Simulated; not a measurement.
## SbP (model cell, started as layered BN type), mode at q = (0, -0.5, 0) of 80.3i cm⁻¹, pattern of space group no. 62: energy from the parent against largest atomic shift, fitted and tested on a withheld row

System: SbP (model cell, started as layered BN type), mode at q = (0, -0.5, 0) of 80.3i cm⁻¹, pattern of space group no. 62, 4 Sb and 4 P in the cell. Cell as run: a = 4.652, b = 5.549, c = 8.057 Å, angles 90.0, 90.0, 90.0°, 8 atoms. From the study “What SbP (model cell, started as layered BN type) distorts into”.

Method: DFT LDA, scalar-relativistic, plane waves, PAW. Settings shared by all rows: cutoff 420 eV, Methfessel-Paxton occupations, smearing width 0.15 eV. Each path keeps the symmetry of its pattern, so a lower phase may lie along a pattern not tried. The volume moved by more than a tenth on the k mesh of the start, so the energy gain is rough. Spin-orbit coupling is left out, which can matter for the heavy elements here. A phonon run warned that its eigensolver left some bands unconverged in a pass. The starting cell was built on a prototype and not taken from a measurement, so the phase need not exist.

The table, with one value held back:

| largest atomic shift (Å) | energy from the parent (meV/atom) |
| --- | --- |
| 0 | 0.00 |
| 0.04 | -0.13 |
| 0.08 | ? |
| 0.14 | -1.00 |
| 0.22 | 1.90 |
| 0.32 | 18.64 |

What energy from the parent should the row at largest atomic shift = 0.08 Å hold? Fit a suitable law to the other rows.

**Law.** Measured from the parent, where it is zero, the energy is expanded in even powers of the amplitude, as for a mode whose two signs are alike. In symbols, E = c2 u² + c4 u⁴ + c6 u⁶, with energy from the parent in meV/atom.

**Fit.** Least squares on 4 rows gives c2 = -117.198, c4 = 3509.17 and c6 = -5732.42.

| largest atomic shift (Å) | computed | fit | computed − fit |
| --- | --- | --- | --- |
| 0.04 | -0.13 | -0.179 | 0.049 |
| 0.14 | -1.00 | -0.992 | -0.008 |
| 0.22 | 1.90 | 1.898 | 0.002 |
| 0.32 | 18.64 | 18.640 | 0.000 |

The quadratic term is negative, so the parent is unstable along this mode; the fit's minimum lies at u = 0.132 Å, 1.01 meV/atom down.

**Prediction.** At largest atomic shift = 0.08 Å the law predicts -0.608 meV/atom. The computed value is -0.51 meV/atom, 0.098 above the prediction. The row lies between fitted rows, so this is an interpolation.

So the prediction fails: the law follows the fitted rows but not this one.

Wall times in the study that this comes from, which may hold more runs than are used here (LDA, SbP, cutoff 420 eV), all on 4 threads of Arm Neoverse N1, shared host:

| run | atoms | k-mesh | q-mesh | runs | wall time |
| --- | --- | --- | --- | --- | --- |
| SCF | 4 | 6×6×4 | – | 1 | 2 s |
| cell relaxation | 4 | 9×9×6 | – | 1 | 34 s |
| cell relaxation | 4 | 10×10×6 | – | 2 | 15 to 39 s each |
| DFPT phonons | 4 | 10×10×6 | – | 1 | 99 s |
| DFPT phonons | 4 | 10×10×6 | 2×2×1 | 1 | 3.4 min |
| SCF | 4 | 10×10×6 | – | 6 | 3.5 to 8.1 s each |
| cell relaxation | 4 | 9×9×8 | – | 1 | 42 s |
| DFPT phonons | 4 | 9×9×8 | – | 1 | 2 min |
| SCF | 8 | 8×6×4 | – | 6 | 15 to 17 s each |

[Hosts, paths, dates, database ids (printed as entryN), source tags and the programs' standing remarks are cut or masked in the printed files.]
